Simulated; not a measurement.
# Calculated records

### (AlAs)2(GaP)1 [001] superlattice, started as zinc blende: relaxing the cell for a phonon run

It takes space group Imm2 (No. 44, orthorhombic). Conventional cell: a = 3.999 Å, b = 4.001 Å, c = 16.967 Å, α = 90.00°, β = 90.00°, γ = 90.00°. Al has 2 P at 2.40 Å and 2 As at 2.47 Å nearest. Nearest to Al lie 4 As at 2.47 Å. Nearest to As lie 4 Al at 2.47 Å. Nearest to As lie 2 Al at 2.47 Å and 2 Ga at 2.47 Å. Nearest to Ga lie 2 P at 2.42 Å and 2 As at 2.47 Å. Nearest to P lie 2 Al at 2.40 Å and 2 Ga at 2.42 Å. Farther neighbours are not listed.

| Property | Result |
| --- | --- |
| method | DFT PBE, scalar-relativistic, plane waves, PAW |
| program | unnamed code |
| settings of one run | cutoff 420 eV, 8×8×8 k-mesh, fixed occupations |
| cost | 4 runs, 53 s in all on 8 threads of Arm Neoverse V1, shared host (the runs of this entry) |
| notes | The structure was built from a prototype and need not be the compound’s stable phase. The starting cell was built on a prototype and not taken from a measurement, so the phase need not exist. |
| space group after relaxation (within 0.01 Å) | Imm2 |
| lattice constant a | 3.999 Å |
| lattice constant b | 4.001 Å |
| lattice constant c | 16.967 Å |
| volume per atom | 22.6 Å³ |
| gap on the k-mesh | 1.42 eV |

The largest force component left is 0.37 meV/Å and the pressure is 0.000 GPa, within the tolerances set. The cell now holds 22.62 Å³/atom. The relaxation keeps the symmetry of its start, so it says nothing on stability against lower symmetry.

[Hosts, paths, dates, database ids (printed as entryN), source tags and the programs' standing remarks are cut or masked in the printed files.]
